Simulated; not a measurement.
# Simulated STM of Rh(100)-(3x1) missing row, part 4 of 4

Wanted: filled- and empty-state images of Rh(100)-(3x1) missing row.

Plane-wave DFT, PBE-D3(BJ), built-in PAW (the session's first sound run).

So far, work function, upper face (eV): step 2 (relaxation, PBE D3(BJ)) 4.80; step 3 (images and spectra, PBE D3(BJ)) 4.80; step 4 (another functional: hamiltonian.xc = "rpbe") 4.63; step 5 (another functional: hamiltonian.xc = "lda") 5.18.

## 7. A changed input: efield.amplitude = -0.05

Level of this step: plane-wave DFT, PBE-D3(BJ), built-in PAW; Tersoff-Hamann images.

Another changed input: it repeats the earlier run that gave the images with efield.amplitude to -0.05; its output block differs too.

File input.yaml:

```yaml
crystal:
  lattice:
    - [8.0610173055, 0.0, 0.0]
    - [0.0, 2.6870057685, 0.0]
    - [0.0, 0.0, 22.7]
  atoms:
    - { symbol: Rh, position: [0.1666666667, 0.5, 0.3744493392] }
    - { symbol: Rh, position: [0.5000000017, 0.5, 0.3744493392] }
    - { symbol: Rh, position: [0.8333333317, 0.5, 0.3744493392] }
    - { symbol: Rh, position: [1.7e-09, 0.0, 0.4581497797] }
    - { symbol: Rh, position: [0.3333333317, 0.0, 0.4581497797] }
    - { symbol: Rh, position: [0.6666666667, 0.0, 0.4581497797] }
    - { symbol: Rh, position: [0.1666666667, 0.5, 0.5393973777] }
    - { symbol: Rh, position: [0.5062104815, 0.5, 0.5427100406] }
    - { symbol: Rh, position: [0.8271228518, 0.5, 0.5427100406] }
    - { symbol: Rh, position: [0.0032602114, 0.0, 0.6202129803] }
    - { symbol: Rh, position: [0.3300731219, 0.0, 0.6202129803] }
kpoints:
  mp_grid: { grid: [8, 22, 1] }
hamiltonian:
  xc: pbe
  dispersion: d3bj
scf:
  occupations: { method: fermi_dirac, width: 0.05 }
  convergence: { dr2_threshold: 1.0e-09 }
  n_extra_bands: 23
efield:
  axis: 3
  dipole_correction: true
  ramp_position: 0.97
  ramp_width: 0.06
  amplitude: -0.05
output:
  band_densities: [{ e_range: [-0.5, 0] }, { e_range: [0, 0.5] }]
  write_potential: true
  write_density: true
  volumetric_format: npy
```

Run with:

```
> dft run input.yaml --threads 4 --pin off --max-ram 6144MiB --backend cpu --events-out ev --progress --plain --runs-dir out
```

Numbers of over 12 decimals in the logs are rounded to 6 here.

What it wrote:

```text
[...]
Crystal: 11 atoms, lattice volume = 491.682 Å³
Basis set: ecut = 420 eV, 9673 PW (Γ)
Bands: 117, of which v1, the nominal top of the filled ones, is band 94 counted from 1 (93 counted from 0)
Symmetry: 4 space group operations
[...]
k-points: 60 of 176
[...]
SCF iter   1: F=—  HF=-70434.438953 eV  |F-HF|=—  |Δ(HF+E_count)|=         —  Δρ=5.62e-2  dr2=1.90e1  ethr=3.10e-3  p=-0.050 e·Å  D=-1.85e-2 V/Å  ΔV_dip=0.42 eV  dr2_dipole=3.39e-1  V_vac-E_F(+/−)=5.45/6.08 eV  ⟨swp⟩=8.3  Hψ=30875  notcnv=0  defer=164
[...]
SCF iter  14: F=-70429.552511 eV  HF=-70429.552511 eV  |F-HF|=3.64e-10  |Δ(HF+E_count)|=   6.59e-9  Δρ=1.96e-7  dr2=3.50e-10  ethr=1.00e-12  p=-0.021 e·Å  D=-7.78e-3 V/Å  ΔV_dip=0.18 eV  dr2_dipole=1.25e-11  V_vac-E_F(+/−)=4.48/5.34 eV  ⟨swp⟩=14.8  Hψ=25033  notcnv=0
SCF 1 converged in 14 iterations: F = -70429.552511 eV  dr2 = 3.50e-10
[...]
SCF converged after 14 iterations
Free energy (F): -70429.552511 eV
[...]
Internal energy: -70429.372697 eV  (E = F + TS)
E sigma→0 (E₀):  -70429.462604 eV
Entropy (-TS):   -0.179815 eV (-16.347 meV/atom)
Fermi energy:    3.476207 eV
Dipole field:    D = -0.007784 V/Å  (p = -0.021151 e·Å, saw-weighted, corrected)
Work function:   not extracted (applied field tilts the vacuum); planar V_es + V_field profile in the machine report
[...]
--- Band table (eV; the first three rows and the last of 60) ---
  k-point 0: bands = [... 90 lower, 3.1081, 3.2140, 3.2433, 3.2689, 3.4206, 3.5552, 3.5974, 3.7031, ... 19 higher]
  k-point 1: bands = [... 90 lower, 3.0506, 3.2258, 3.2718, 3.3622, 3.4357, 3.5124, 3.6549, 3.6939, ... 19 higher]
  k-point 2: bands = [... 90 lower, 3.0749, 3.1428, 3.2931, 3.3060, 3.3432, 3.5400, 3.6182, 3.6325, ... 19 higher]
  k-point 59: bands = [... 90 lower, 3.7208, 3.7911, 3.9737, 3.9775, 4.1559, 4.3575, 4.4812, 4.6108, ... 19 higher]
--- Band densities, each state counted as filled ---
  window                                       electrons  max residual (eV)  cut levels
  e_range: [-0.5, 0]                           10.284091             4.2e-6           0
  e_range: [0, 0.5]                             9.318182             2.8e-4           0
```

Run time: 2.1 min. Hardware: 4 threads of Intel Xeon Platinum 8259CL at 2.50GHz (Skylake/Cascade Lake), shared host; peak memory 3.7 GiB.

Numbers from this step:

```yaml
energy_at_zero_smearing: -70429.4626 eV
dipole_along_the_normal: -0.02115 e·Å
decay_constant_at_minus_0p5_v: 1.213 Å⁻¹
decay_constant_at_plus_0p5_v: 1.110 Å⁻¹
```

Tip height over the top atom over a1 and a2. Constant current at the density 2.082e-04 e/Å^3, sample bias -0.5 V.

Ten even steps from '0' (2.00 Å) to '9' (3.20 Å):
```
999999999999876431013467899
999999999999876431013467899
999999999999876431013467899
999999999999876431013467899
999999999999876421012467899
999999999999876421012467899
999999999998876420002467889
999999999998876420002467889
999999999998876420002467889
999999999998876420002467889
999999999998876420002467889
999999999999876421012467899
999999999999876421012467899
999999999999876431013467899
999999999999876431013467899
999999999999876431013467899
999999999999876431013467899
999999999999876431013467899
```
Columns: a1 from 0 to 0.963; rows upwards: a2 from 0 to 0.944.

Tip height over the top atom over a1 and a2. Constant current at the density 2.132e-04 e/Å^3, sample bias +0.5 V.

Values in Å, 12 rows by 16 columns, each cell a mean:
```
3.20 3.19 3.17 3.17 3.20 3.20 3.15 3.03 2.83 2.54 2.24 2.26 2.55 2.85 3.04 3.16
3.20 3.18 3.16 3.16 3.19 3.19 3.15 3.02 2.82 2.52 2.23 2.25 2.54 2.84 3.03 3.15
3.18 3.17 3.14 3.14 3.17 3.18 3.13 3.00 2.80 2.50 2.20 2.22 2.51 2.82 3.01 3.13
3.16 3.15 3.13 3.13 3.15 3.16 3.11 2.98 2.78 2.48 2.18 2.20 2.49 2.80 3.00 3.11
3.15 3.14 3.11 3.11 3.14 3.14 3.09 2.96 2.76 2.46 2.16 2.18 2.47 2.78 2.98 3.10
3.14 3.13 3.11 3.11 3.13 3.14 3.09 2.96 2.75 2.45 2.15 2.17 2.46 2.77 2.97 3.09
3.14 3.13 3.11 3.11 3.14 3.14 3.09 2.96 2.76 2.45 2.15 2.17 2.47 2.78 2.98 3.10
3.15 3.14 3.12 3.12 3.15 3.15 3.10 2.97 2.77 2.47 2.17 2.19 2.48 2.79 2.99 3.11
3.17 3.16 3.14 3.14 3.17 3.17 3.12 3.00 2.79 2.49 2.20 2.22 2.51 2.82 3.01 3.13
3.19 3.18 3.15 3.16 3.18 3.19 3.14 3.01 2.81 2.52 2.22 2.24 2.53 2.83 3.03 3.14
3.20 3.19 3.17 3.17 3.19 3.20 3.15 3.03 2.83 2.53 2.24 2.26 2.55 2.85 3.04 3.16
3.21 3.20 3.17 3.17 3.20 3.21 3.16 3.03 2.83 2.54 2.24 2.26 2.55 2.86 3.05 3.16
```
Columns: a1 from 0 to 0.963; rows upwards: a2 from 0 to 0.944.

```
                                    quantity  this run  earlier run  difference
               dipole along the normal (e·Å)  -0.02115      0.03103      -0.052
              decay constant at -0.5 V (Å⁻¹)     1.213        1.231      -0.018
corrugation at -0.5 V, setpoint from 3 Å (Å)     1.198        1.193      0.0059
              decay constant at +0.5 V (Å⁻¹)     1.110        1.133      -0.023
corrugation at +0.5 V, setpoint from 3 Å (Å)     1.137        1.124       0.012
```

The applied field differs between the two, so the dipoles differ in any case.

Besides the dipole, what moves beyond 0.01 in its unit (for the dipole 0.5 % and 5e-5 e·Å, for corrugations under 0.1 Å a tenth of their size): decay constant at +0.5 V (-0.0233 Å⁻¹), decay constant at -0.5 V (-0.0177 Å⁻¹) and corrugation at +0.5 V, setpoint from 3 Å (+0.0125 Å).

## 8. Results

* work function: 4.80 eV
* filled states, sample bias -0.1 V, setpoint the mean density at 3 Å: corrugation 1.1 Å, highest over Rh
* filled states, sample bias -0.1 V, setpoint the mean density at 5 Å: corrugation 0.56 Å, highest 1.3 Å off the nearest upper atom (Rh)
* filled states, sample bias -0.5 V, setpoint the mean density at 3 Å: corrugation 1.2 Å, highest over Rh
* filled states, sample bias -0.5 V, setpoint the mean density at 5 Å: corrugation 0.56 Å, highest 1.3 Å off the nearest upper atom (Rh)
* filled states, sample bias -1 V, setpoint the mean density at 3 Å: corrugation 1.3 Å, highest over Rh
* filled states, sample bias -1 V, setpoint the mean density at 5 Å: corrugation 0.66 Å, highest 1.3 Å off the nearest upper atom (Rh)
* empty states, sample bias +0.1 V, setpoint the mean density at 3 Å: corrugation 1.1 Å, highest over Rh
* empty states, sample bias +0.1 V, setpoint the mean density at 5 Å: corrugation 0.46 Å, highest over Rh
* empty states, sample bias +0.5 V, setpoint the mean density at 3 Å: corrugation 1.1 Å, highest over Rh
* empty states, sample bias +0.5 V, setpoint the mean density at 5 Å: corrugation 0.57 Å, highest 1.3 Å off the nearest upper atom (Rh)
* empty states, sample bias +1 V, setpoint the mean density at 3 Å: corrugation 1.0 Å, highest over Rh
* empty states, sample bias +1 V, setpoint the mean density at 5 Å: corrugation 0.50 Å, highest 1.3 Å off the nearest upper atom (Rh)

**Reading.** The bright spots lie over Rh or, by bias and height, over a site between the upper atoms in the filled states and over Rh or, by bias and height, over a site between the upper atoms in the empty states, with corrugations from 0.46 to 1.3 Å. Between 3 and 5 Å the density falls as exp(−2κz) with κ from 1.11 to 1.24 Å⁻¹, so the current drops by a factor of 9.2 to 12 per ångström. Windows of 0.1 eV or less hold few states of the mesh, so their images are sensitive to sampling. The Tersoff-Hamann model takes an s-wave tip and leaves out forces between tip and sample. The in-plane cell was held at the value typed in, not relaxed. Spin-orbit coupling is left out, which matters for the bands of elements this heavy.

[Logs are printed without paths, hosts, clocks, repeated set-up lines and the standing remarks that a program may print on its own settings, such as how far it seeks lower states.]

[Hosts, paths, dates, database ids (printed as entryN), source tags and the programs' standing remarks are cut or masked in the printed files.]
